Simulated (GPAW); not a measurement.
# C K-edge XANES of zinc-blende (SiC)₁₋ₓ(GeC)ₓ at x = 0, part 2 of 2

Aim: the C K edge in zinc-blende (SiC)₁₋ₓ(GeC)ₓ at x = 0, one member of a composition series.

GPAW 26.7.0; X-ray absorption from dipole matrix elements to empty bands, plane-wave PAW LDA.

So far. Step 2 (The field without a hole): The mesh shows a gap of 1.31 eV. The excited electron is kept all the same, so that all members of the series, with or without a gap, are treated alike.

## 4. Spectrum with XCH, C atom 2

The holes are 6.2 Å apart. In GPAW the data set carries the hole's charge, so charge=0 means a charged cell and charge=-1 a neutral one. The excited electron is kept in the cell, where it fills the lowest empty states and screens the hole. After the field has converged, empty bands are computed with the density fixed and the dipole matrix elements are summed.

The absorber has 4 Si at 1.89 Å (tetrahedral).

The input, xas.py:

```python
import numpy as np
from ase import Atoms
from ase.parallel import parprint, paropen
from gpaw import GPAW, PW, FermiDirac, Mixer, MixerDif, setup_paths
from gpaw.test import gen
setup_paths.insert(0, '.')
gen('C', name='fch1s', xcname='LDA', corehole=(1, 0, 1), write_xml=True)
from gpaw.mpi import world
world.barrier()

atoms = Atoms('SiCSiCSiCSiCSiCSiCSiCSiC',
    cell=[[0, 4.36, 4.36],
     [4.36, 0, 4.36],
     [4.36, 4.36, 0]],
    scaled_positions=[[0, 0, 0],
     [0.125, 0.125, 0.125],
     [0, 0, 0.5],
     [0.125, 0.125, 0.625],
     [0, 0.5, 0],
     [0.125, 0.625, 0.125],
     [0, 0.5, 0.5],
     [0.125, 0.625, 0.625],
     [0.5, 0, 0],
     [0.625, 0.125, 0.125],
     [0.5, 0, 0.5],
     [0.625, 0.125, 0.625],
     [0.5, 0.5, 0],
     [0.625, 0.625, 0.125],
     [0.5, 0.5, 0.5],
     [0.625, 0.625, 0.625]],
    pbc=True)
atoms.calc = calc = GPAW(legacy_gpaw=True, mode=PW(500, force_complex_dtype=True), xc='LDA', setups={1: 'fch1s'},
    kpts={'size': (3, 3, 3), 'gamma': True}, occupations=FermiDirac(0.04),
    charge=-1, mixer=Mixer(0.1, 5, 50), maxiter=150,
    convergence={'density': 0.0001, 'eigenstates': 1e-6}, txt='scf.txt')
energy = atoms.get_potential_energy() + calc.get_reference_energy()
ef = calc.get_fermi_level()
out = dict(energy=energy, fermi=ef, forces=atoms.get_forces().tolist())
parprint(f'all-electron energy {energy:.4f} eV, Fermi level {ef:.4f} eV')
ev = np.array([[calc.get_eigenvalues(k, s) for k in range(len(calc.get_ibz_k_points()))] for s in range(calc.get_number_of_spins())])
out['homo'], out['lumo'], out['counts'] = ev[ev < ef].max(), ev[ev > ef].min(), sorted(set((ev < ef).sum((0, 2)).tolist()))
out['filled'] = (ev[:, 0] < ef).sum(1).tolist()

from ase.units import Ha
from gpaw.xas import dipole_matrix_elements
nb = int(calc.get_number_of_electrons() / 2) + 87
top, nb = nb, nb + 8 + nb // 12
nscf = calc.fixed_density(kpts={'size': (5, 5, 5), 'gamma': True}, nbands=nb,
    convergence={'bands': top, 'eigenstates': 5e-3}, maxiter=60, txt='nscf.txt')
cell = atoms.cell.array
ops = [cell.T @ U.T @ np.linalg.inv(cell.T) for U in nscf.wfs.kd.symmetry.op_scc]
filled = [32]  # bands filled in the ground state, by spin
E = np.arange(-6, 30, 0.1)
fwhm = np.interp(E, [4, 25], [0.9, 3.5])
Y, X, zero, highest = 0, 0, 1e9, 1e9
for spin in range(nscf.get_number_of_spins()):
    wfs = nscf.wfs
    mine = wfs.bd.get_slice()  # this rank's bands
    A = dipole_matrix_elements(wfs.setups[1])
    eps = np.zeros((wfs.kd.nibzkpts, nb))
    d = np.zeros((3, A.shape[1], wfs.kd.nibzkpts, nb), complex)
    for kpt in wfs.kpt_u:
        if kpt.s == spin and 1 in kpt.P_ani:
            eps[kpt.k, mine] = kpt.eps_n * Ha
            d[:, :, kpt.k, mine] = (kpt.weight * wfs.nspins / 2) ** 0.5 * np.inner(A, kpt.P_ani[1])
    world.sum(eps)
    world.sum(d)
    T = np.einsum('amkn,bmkn->abkn', d, d.conj()).real
    T = sum(np.einsum('ai,ijkn,bj->abkn', R, T, R) for R in ops) / len(ops)
    empty = np.ones_like(eps, bool) & (np.arange(nb) >= filled[spin])
    zero, highest = min(zero, eps[empty].min()), min(highest, eps[:, top - 1].min())
    lines = [(eps, T, empty)] if spin == 0 else lines + [(eps, T, empty)]
for eps, T, empty in lines:
    f = np.einsum('aakn->akn', T).reshape(3, -1)
    x = eps.ravel() - zero
    w = np.interp(x, E, fwhm) / 2.35482
    g = np.exp(-0.5 * ((E[:, None] - x) / w) ** 2) / (w * (2 * np.pi) ** 0.5)
    Y = Y + (f * empty.ravel()) @ g.T
    X = X + (f * ~empty.ravel()) @ g.T
out.update(E=E.round(2).tolist(), xas=Y.tolist(), xes=X.tolist(), zero=zero, valid=highest - zero, nk=len(eps), nb=nb)
for i in range(0, len(E), 10):
    parprint(f'{E[i]:7.2f}', *(f'{v:10.3e}' for v in Y[:, i]))
import json
with paropen('out.json', 'w') as f:
    json.dump(out, f)
```

On the command line:

```
OMP_NUM_THREADS=1 mpirun -n 4 gpaw python xas.py
```

Numbers of over 12 decimals in the logs are rounded to 6 here.

The log of the run:

```text
Input parameters:
  charge: -1
  convergence: {density: 0.0001,
                eigenstates: 1e-06}
  kpts: {gamma: True,
         size: (3, 3, 3)}
  maxiter: 150
  mixer: {backend: pulay,
          beta: 0.1,
          method: separate,
          nmaxold: 5,
          weight: 50}
  mode: {ecut: 500.0,
         force_complex_dtype: True,
         name: pw}
  occupations: {fixmagmom: False,
                name: fermi-dirac,
                width: 0.04}
  setups: {1: fch1s}

Initialize ...

[... PAW data sets ...]

Reference energy: -70718.634767  # eV

Spin-paired calculation

[... convergence settings ...]
Symmetries present (total): 6
  [... symmetry matrices ...]

27 k-points: 3 x 3 x 3 Monkhorst-Pack grid
6 k-points in the irreducible part of the Brillouin zone
       k-points in crystal coordinates                weights
   0:     0.00000000    0.00000000    0.00000000          1/27
   1:     0.33333333    0.00000000   -0.33333333          6/27
   2:     0.33333333    0.00000000    0.00000000          6/27
   3:     0.33333333    0.33333333   -0.33333333          6/27
   4:     0.33333333    0.33333333    0.00000000          6/27
   5:     0.33333333    0.33333333    0.33333333          2/27

Wave functions: Plane wave expansion
  Cutoff energy: 500.000 eV
  Number of coefficients (min, max): 4168, 4279
  Pulay-stress correction: 0.000000 eV/Ang^3 (de/decut=0.000000)
  Using FFTW library
  Wavefunction extrapolation:
    Improved wavefunction reuse through dual PAW basis

Occupation numbers: Fermi-Dirac:
  width: 0.0400  # eV

Eigensolver
   Davidson(niter=2)

Densities:
  Coarse grid: 32*32*32 grid
  Fine grid: 64*64*64 grid
  Total Charge: 0.000000

Density mixing:
  Method: separate
  Backend: pulay
  Linear mixing parameter: 0.1
  old densities: 5
  Width of damping distribution: 1.1
  Damping of long wavelength oscillations: 50

[... Hamiltonian set-up ...]
Number of atoms: 16
Number of atomic orbitals: 64
Number of bands in calculation: 43
Number of valence electrons: 65
Bands to converge: occupied

... initialized

Initializing position-dependent things.

Density initialized from atomic densities
Creating initial wave functions:
  43 bands from LCAO basis set

                        C
                 C
                     Si
              Si   C
            C         C
               SC
         Si        Si
            Si   C
          C
              Si
       Si

Atomic positions and initial magnetic moments

Positions:
   0 Si     0.000000    0.000000    0.000000    ( 0.0000,  0.0000,  0.0000)
   1 C      1.090000    1.090000    1.090000    ( 0.0000,  0.0000,  0.0000)
   2 Si     2.180000    2.180000    0.000000    ( 0.0000,  0.0000,  0.0000)
   3 C      3.270000    3.270000    1.090000    ( 0.0000,  0.0000,  0.0000)
   4 Si     2.180000    0.000000    2.180000    ( 0.0000,  0.0000,  0.0000)
   5 C      3.270000    1.090000    3.270000    ( 0.0000,  0.0000,  0.0000)
   6 Si     4.360000    2.180000    2.180000    ( 0.0000,  0.0000,  0.0000)
[...]
13 C      3.270000    3.270000    5.450000    ( 0.0000,  0.0000,  0.0000)
  14 Si     4.360000    4.360000    4.360000    ( 0.0000,  0.0000,  0.0000)
  15 C      5.450000    5.450000    5.450000    ( 0.0000,  0.0000,  0.0000)

Unit cell:
           periodic     x           y           z      points  spacing
  1. axis:    yes    0.000000    4.360000    4.360000    32     0.1573
  2. axis:    yes    4.360000    0.000000    4.360000    32     0.1573
  3. axis:    yes    4.360000    4.360000    0.000000    32     0.1573

  Lengths:   6.165971   6.165971   6.165971
  Angles:   60.000000  60.000000  60.000000

Effective grid spacing dv^(1/3) = 0.1717

iter:   1  -164.750402
iter:   2  -156.838737   -1.34  -0.59
iter:   3  -147.646263   -0.53  -0.68
iter:   4  -147.594910   -1.44  -1.09
iter:   5  -147.504404   -2.09  -1.25
iter:   6  -147.524052   -1.65  -1.48
iter:   7  -147.318448   -2.02  -1.70
iter:   8  -147.311953   -3.45  -2.24
iter:   9  -147.307932c  -4.03  -2.37
iter:  10  -147.308731c  -3.84  -2.77
iter:  11  -147.307457c  -4.26  -2.80
iter:  12  -147.307811c  -4.95  -3.31
iter:  13  -147.307594c  -5.13  -3.23
iter:  14  -147.307587c  -6.86c -4.06c

Converged after 14 iterations.

Dipole moment: (-11.192279, -11.192279, -11.192279) |e|*Ang

Energy contributions relative to reference atoms: (reference = -70718.634767)

Kinetic:       +129.627016
Potential:     -115.122081
External:        +0.000000
XC:            -161.614327
Entropy (-ST):   -0.033240
Local:           -0.181575
SIC:             +0.000000
--------------------------
Free energy:   -147.324207
Extrapolated:  -147.307587

Showing only first 2 kpts
 Kpt  Band  Eigenvalues  Occupancy
  0    30      7.93038    2.00000
  0    31      7.93040    2.00000
  0    32      9.12580    2.00000
  0    33      9.25030    2.00000

  1    30      6.31095    2.00000
  1    31      7.49163    2.00000
  1    32     11.54208    0.00000
[...]
Fermi level: 10.48579

No gap
No difference between direct/indirect transitions

Forces in eV/Ang:
  0 Si   -0.91346   -0.91346   -0.91346
  1 C     0.00000    0.00000    0.00000
  2 Si    0.91346    0.91346   -0.91346
  3 C     0.00000    0.00000    0.20628
  4 Si    0.91346   -0.91346    0.91346
  5 C     0.00000    0.20628    0.00000
  6 Si   -0.02775    0.02774    0.02774
[...]
13 C     0.00000    0.00000   -0.20628
 14 Si   -0.02775   -0.02775   -0.02775
 15 C     0.00000    0.00000    0.00000
Scalar-relativistic atomic LDA calculation for C (Carbon, Z=6)
Core hole in 1s state (1s occupation: 1.0)
300 radial gridpoints.
|------------------------------------------------|
|------------------------------------------------|
[... the atom generator's iteration count ...]

Energy contributions:
-------------------------
Kinetic:      +26.191319
XC:            -3.250568
Potential:    -49.301465
-------------------------
Total:        -26.360713

state      eigenvalue         ekin         rmax
-----------------------------------------------
1s^1.0 :   -12.242791    17.075241        0.169
2s^2.0 :    -1.088966     2.357774        1.067
2p^2.0 :    -0.788324     2.200265        0.916
-----------------------------------------------
(units: Bohr and Hartree)

Generating PAW setup
Kinetic energy of the core from tauc = 17.083225
Cutoffs:
rc(s)=1.200
rc(p)=1.200
rc(d)=1.200
rc(vbar)=1.080
rc(comp)=1.200
rc(nct)=1.200

Kinetic energy of the core states: 17.075241
Charge: 1.0
Core electrons: 1.0
Valence electrons: 4.0
Pseudo-core charge: 0.009839
Shape function alpha=6.944
Pseudo-electron charge 3.948111
state    eigenvalue         norm
--------------------------------
2s(2) :    -1.088966     1.079442
*s    :    -0.088966
2p(2) :    -0.788324     0.889693
*p    :     0.211676
*d    :     0.000000
--------------------------------

Diagonalizing with gridspacing h=0.050

state   all-electron     PAW
-------------------------------
2s:      -1.088966    -1.089850
2p:      -0.788324    -0.789871
*d:                   -0.068511
*f:                   -0.014334
-------------------------------
all-electron energy -70865.9424 eV, Fermi level 10.4858 eV
[...]
27.00  1.396e-04  1.396e-04  1.396e-04
  28.00  1.533e-04  1.533e-04  1.533e-04
  29.00  1.612e-04  1.612e-04  1.612e-04
```

Wall time 42 s (4 MPI ranks of Intel Xeon at 2.60GHz (Ice Lake), shared host); peak memory 0.34 GiB.

The C K spectrum, C atom 2, excited-electron core hole (neutral cell) (energy from the bottom of the conduction band, which holds the excited electron; intensity scaled to a mean of 1 over the first 20 eV):

```csv
E (eV),intensity
-2.0,0.00
-1.5,0.00
-1.0,0.00
-0.5,0.00
0.0,0.01
0.5,0.04
1.0,0.11
1.5,0.26
2.0,0.50
2.5,0.91
3.0,1.29
3.5,1.22
4.0,1.12
4.5,0.99
5.0,1.18
5.5,1.75
6.0,1.96
6.5,1.91
7.0,1.89
7.5,2.04
8.0,2.24
8.5,2.20
9.0,1.84
9.5,1.41
10.0,1.15
10.5,1.16
11.0,1.30
11.5,1.29
12.0,1.02
12.5,0.66
13.0,0.39
13.5,0.27
14.0,0.26
14.5,0.30
15.0,0.34
15.5,0.37
16.0,0.39
16.5,0.42
17.0,0.51
17.5,0.65
18.0,0.84
18.5,1.00
19.0,1.10
19.5,1.10
20.0,1.02
20.5,0.91
21.0,0.81
21.5,0.75
22.0,0.73
22.5,0.72
23.0,0.70
23.5,0.68
24.0,0.64
24.5,0.59
```

Main maxima below 24 eV (height): 3.1 eV (1.30), 6.1 eV (1.96), 8.2 eV (2.27), 11.2 eV (1.33) and 19.2 eV (1.11). A K edge sees empty p states on the absorber.

The total-energy difference is 286.77 eV. One term is added: -6.67 eV, since the hole is spin-paired here and a spin-polarised one costs that much less in the free atom (computed apart). The photon energy is then 280.10 eV. The functional leaves an error in such absolute values: in the free atom LDA prices this hole 2.9 eV below PBE (computed apart), and PBE is itself good to a few eV.

## 5. Reference energy of the cell

The absorbing element, whose data set is made anew, changes for the next run, so it gets a reference energy of its own.

The input, scf.py:

```python
import numpy as np
from ase import Atoms
from ase.parallel import parprint, paropen
from gpaw import GPAW, PW, FermiDirac, Mixer, MixerDif, setup_paths
from gpaw.test import gen
setup_paths.insert(0, '.')
gen('Si', name='nch1s', xcname='LDA', corehole=(1, 0, 0), write_xml=True)
from gpaw.mpi import world
world.barrier()

atoms = Atoms('SiCSiCSiCSiCSiCSiCSiCSiC',
    cell=[[0, 4.36, 4.36],
     [4.36, 0, 4.36],
     [4.36, 4.36, 0]],
    scaled_positions=[[0, 0, 0],
     [0.125, 0.125, 0.125],
     [0, 0, 0.5],
     [0.125, 0.125, 0.625],
     [0, 0.5, 0],
     [0.125, 0.625, 0.125],
     [0, 0.5, 0.5],
     [0.125, 0.625, 0.625],
     [0.5, 0, 0],
     [0.625, 0.125, 0.125],
     [0.5, 0, 0.5],
     [0.625, 0.125, 0.625],
     [0.5, 0.5, 0],
     [0.625, 0.625, 0.125],
     [0.5, 0.5, 0.5],
     [0.625, 0.625, 0.625]],
    pbc=True)
atoms.calc = calc = GPAW(legacy_gpaw=True, mode=PW(500, force_complex_dtype=True), xc='LDA', setups={0: 'nch1s'},
    kpts={'size': (3, 3, 3), 'gamma': True}, occupations=FermiDirac(0.02),
    charge=0, mixer=Mixer(0.1, 5, 50), maxiter=150,
    convergence={'density': 0.0001, 'eigenstates': 1e-6}, txt='scf.txt')
energy = atoms.get_potential_energy() + calc.get_reference_energy()
ef = calc.get_fermi_level()
out = dict(energy=energy, fermi=ef, forces=atoms.get_forces().tolist())
parprint(f'all-electron energy {energy:.4f} eV, Fermi level {ef:.4f} eV')
ev = np.array([[calc.get_eigenvalues(k, s) for k in range(len(calc.get_ibz_k_points()))] for s in range(calc.get_number_of_spins())])
out['homo'], out['lumo'], out['counts'] = ev[ev < ef].max(), ev[ev > ef].min(), sorted(set((ev < ef).sum((0, 2)).tolist()))
out['filled'] = (ev[:, 0] < ef).sum(1).tolist()
import json
with paropen('out.json', 'w') as f:
    json.dump(out, f)
```

On the command line:

```
OMP_NUM_THREADS=1 mpirun -n 4 gpaw python scf.py
```

The log of the run:

```text
Input parameters:
  convergence: {density: 0.0001,
                eigenstates: 1e-06}
  kpts: {gamma: True,
         size: (3, 3, 3)}
  maxiter: 150
  mixer: {backend: pulay,
          beta: 0.1,
          method: separate,
          nmaxold: 5,
          weight: 50}
  mode: {ecut: 500.0,
         force_complex_dtype: True,
         name: pw}
  occupations: {fixmagmom: False,
                name: fermi-dirac,
[...]
--------------------------------
3s(2) :    -0.399754     1.114161
*s    :     0.600246
3p(2) :    -0.152955     1.005401
*p    :     0.847045
*d    :     0.000000
--------------------------------

Diagonalizing with gridspacing h=0.050

state   all-electron     PAW
-------------------------------
3s:      -0.399754    -0.399911
3p:      -0.152955    -0.153089
*d:                    0.032715
*f:                    0.069217
-------------------------------
all-electron energy -71152.7173 eV, Fermi level 8.7686 eV
[key lines of the parts left out:]
Converged after 13 iterations.
Dipole moment: (-10.663561, -10.663561, -10.663561) |e|*Ang
Free energy:   -132.591530
Fermi level: 8.76863
```

Wall time 11 s (4 MPI ranks); peak memory 0.27 GiB; 41 s of CPU time.

Reference energy: -71152.717 eV with the cores included.

## 6. Spectrum with XCH, Si atom 1

The holes are 6.2 Å apart. The excited electron is kept in the cell, where it fills the lowest empty states and screens the hole. After the field has converged, empty bands are computed with the density fixed and the dipole matrix elements are summed.

The absorber has 4 C at 1.89 Å (tetrahedral).

xas.py, as its differences from that of step 4:

```diff
@@ -6,3 +6,3 @@
 setup_paths.insert(0, '.')
-gen('C', name='fch1s', xcname='LDA', corehole=(1, 0, 1), write_xml=True)
+gen('Si', name='fch1s', xcname='LDA', corehole=(1, 0, 1), write_xml=True)
 from gpaw.mpi import world
@@ -31,3 +31,3 @@
     pbc=True)
-atoms.calc = calc = GPAW(legacy_gpaw=True, mode=PW(500, force_complex_dtype=True), xc='LDA', setups={1: 'fch1s'},
+atoms.calc = calc = GPAW(legacy_gpaw=True, mode=PW(500, force_complex_dtype=True), xc='LDA', setups={0: 'fch1s'},
     kpts={'size': (3, 3, 3), 'gamma': True}, occupations=FermiDirac(0.04),
@@ -58,3 +58,3 @@
     mine = wfs.bd.get_slice()  # this rank's bands
-    A = dipole_matrix_elements(wfs.setups[1])
+    A = dipole_matrix_elements(wfs.setups[0])
     eps = np.zeros((wfs.kd.nibzkpts, nb))
@@ -62,5 +62,5 @@
     for kpt in wfs.kpt_u:
-        if kpt.s == spin and 1 in kpt.P_ani:
+        if kpt.s == spin and 0 in kpt.P_ani:
             eps[kpt.k, mine] = kpt.eps_n * Ha
-            d[:, :, kpt.k, mine] = (kpt.weight * wfs.nspins / 2) ** 0.5 * np.inner(A, kpt.P_ani[1])
+            d[:, :, kpt.k, mine] = (kpt.weight * wfs.nspins / 2) ** 0.5 * np.inner(A, kpt.P_ani[0])
     world.sum(eps)
```

On the command line:

```
OMP_NUM_THREADS=1 mpirun -n 4 gpaw python xas.py
```

The log of the run:

```text
Input parameters:
  charge: -1
  convergence: {density: 0.0001,
                eigenstates: 1e-06}
  kpts: {gamma: True,
         size: (3, 3, 3)}
  maxiter: 150
  mixer: {backend: pulay,
          beta: 0.1,
          method: separate,
          nmaxold: 5,
          weight: 50}
  mode: {ecut: 500.0,
         force_complex_dtype: True,
         name: pw}
  occupations: {fixmagmom: False,
[...]
*p    :     0.468798
*d    :     0.000000
--------------------------------

Diagonalizing with gridspacing h=0.050

state   all-electron     PAW
-------------------------------
3s:      -0.832237    -0.832487
3p:      -0.531202    -0.531501
*d:                   -0.147046
*f:                   -0.019078
-------------------------------
all-electron energy -69307.4633 eV, Fermi level 10.3566 eV
[...]
28.00  3.759e-06  3.759e-06  3.759e-06
  29.00  3.573e-06  3.573e-06  3.573e-06
[key lines of the parts left out:]
Converged after 15 iterations.
Dipole moment: (-11.345005, -11.345005, -11.345005) |e|*Ang
Free energy:   -140.941589
Fermi level: 10.35658
```

The job ended after 30 s (4 MPI ranks; peak memory 0.29 GiB).

The Si K spectrum, Si atom 1, excited-electron core hole (neutral cell) (energy from the bottom of the conduction band, which holds the excited electron; intensity scaled to a mean of 1 over the first 20 eV):

```csv
E (eV),intensity
-2.00,0.00
-1.25,0.00
-0.50,0.01
0.25,0.08
1.00,0.33
1.75,0.70
2.50,0.95
3.25,0.80
4.00,1.68
4.75,1.70
5.50,2.81
6.25,2.12
7.00,1.11
7.75,0.94
8.50,0.83
9.25,0.72
10.00,0.75
10.75,0.85
11.50,0.80
12.25,0.55
13.00,0.40
13.75,0.42
14.50,0.43
15.25,0.41
16.00,0.47
16.75,0.73
17.50,1.23
18.25,1.72
19.00,1.84
19.75,1.50
20.50,1.01
21.25,0.67
22.00,0.51
22.75,0.45
23.50,0.43
24.25,0.44
```

Main maxima below 23 eV (height): 2.4 eV (0.96), 4.1 eV (1.71), 5.7 eV (2.87), 11.0 eV (0.87) and 18.8 eV (1.86). 

The total-energy difference is 1845.25 eV. One term is added: -14.86 eV, since the hole is spin-paired here and a spin-polarised one costs that much less in the free atom (computed apart). The photon energy is then 1830.39 eV. The tabulated edge of the element is 1839 eV. The functional leaves an error in such absolute values: in the free atom LDA prices this hole 7.8 eV below PBE (computed apart), and PBE is itself good to a few eV.

## 7. Outcome

```json
{
 "absorber and edge": "C K, atom 2 of the ground-state input (counted from 1)",
 "surroundings": "4 Si at 1.89 Å (tetrahedral)",
 "highest intensity below 16 eV": "8.2 eV above the zero, height 2.27",
 "photon energy of the zero, with the added terms": "280.1 eV (raw 286.8 eV; LDA puts this hole about 3 eV below PBE, itself good to a few eV)"
}
```

**Reading.** The C K edge of atom 2, with 4 Si at 1.89 Å (tetrahedral), has its highest intensity of the first 16 eV at 8.2 eV above the zero, near 288 eV in photon energy (LDA puts this hole about 3 eV below PBE, itself good to a few eV), 2.3 times the mean level of the first 20 eV (Gaussian full width 0.9 eV up to 4 eV, rising linearly to 3.5 eV at 25 eV). The holes are only 6.2 Å apart, so the shape is probably not converged with cell size; no larger cell was run here. The mesh is coarse (0.25 Å⁻¹ between points), so small maxima may be mesh ripples. Lifetime broadening is put in by hand, and intensities beyond about 20 eV depend on it and on the partial waves; weight that the partial waves miss at high energy is lost.

[Banner, clock and machine lines of the logs are left out without a mark of their own.]

[Logs are printed without paths, hosts, clocks, repeated set-up lines and the standing remarks that a program may print on its own settings, such as how far it seeks lower states.]

[Hosts, paths, dates, database ids (printed as entryN), source tags and the programs' standing remarks are cut or masked in the printed files.]

[Lists of maxima count a maximum above −3 eV only where it reaches 4 % of the highest in the window and stands out from its surroundings by 2 % of it (1.5 % where it reaches 55 %); shoulders and weaker maxima are passed over, and of the rest the first, up to two pre-edge ones and the few strongest are named.]
